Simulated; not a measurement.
Records of electronic-structure calculations.

```xyz
27
Lattice="2.773 0.000 0.000 -1.387 2.402 0.000 0.000 0.000 77.622" Properties=species:S:1:pos:R:3 subject="Pt(111) / 5.0 Å / 5 layers Re(0001) / 4.5 Å / Pt(111) under bias" method="plane-wave DFT, PBE, PAW files; density and current solved under bias between two reservoirs (Landauer), atoms on ideal sites; PAW set soft_1" program="unnamed code" settings_of_one_run="cutoff 420 eV, 8×8×1 k-mesh, Fermi-Dirac occupations, smearing width 0.1 eV, lead face Pt(111), film Re(0001), film layers 5, gap left 5 Å, gap right 4.5 Å, PAW set soft 1" cost="2 runs, 30 min in all on 4 threads of Arm Neoverse V1, shared host (the runs of this entry)" notes="The program’s warnings: xc potential rough in thin density. On every other k-point the current with the probe differs by up to 9.7 % (at 0.5 V), a sign, though no proof, that the mesh serves. Spin-orbit coupling is left out, which matters for Pt and Re." conductance_at_0_v_with_the_probe="6.9e13 S/m²" current_density_at_0p5_v_with_the_probe="3.63e13 A/m²" voltage_drop_at_0p5_v_with_the_probe="0.492 V"
Pt    0.000    0.000    7.000
Pt    0.000    1.601    9.264
Pt    1.387    0.801   11.529
Pt    0.000    0.000   13.793
Pt    0.000    1.601   16.057
Pt    1.387    0.801   18.321
Pt    0.000    0.000   20.586
Pt    0.000    1.601   22.850
Pt    1.387    0.801   25.114
Pt    0.000    0.000   27.378
Pt    0.000    1.601   29.643
Re    1.387    0.801   34.643
Re    0.000    1.601   36.852
Re    1.387    0.801   39.061
Re    0.000    1.601   41.270
Re    1.387    0.801   43.480
Pt    0.000    0.000   47.980
Pt    0.000    1.601   50.244
Pt    1.387    0.801   52.508
Pt    0.000    0.000   54.773
Pt    0.000    1.601   57.037
Pt    1.387    0.801   59.301
Pt    0.000    0.000   61.565
Pt    0.000    1.601   63.830
Pt    1.387    0.801   66.094
Pt    0.000    0.000   68.358
Pt    0.000    1.601   70.622
```

[Logs are printed without paths, hosts, clocks, repeated set-up lines and the standing remarks that a program may print on its own settings, such as how far it seeks lower states.]

[Hosts, paths, dates, database ids (printed as entryN), source tags and the programs' standing remarks are cut or masked in the printed files.]
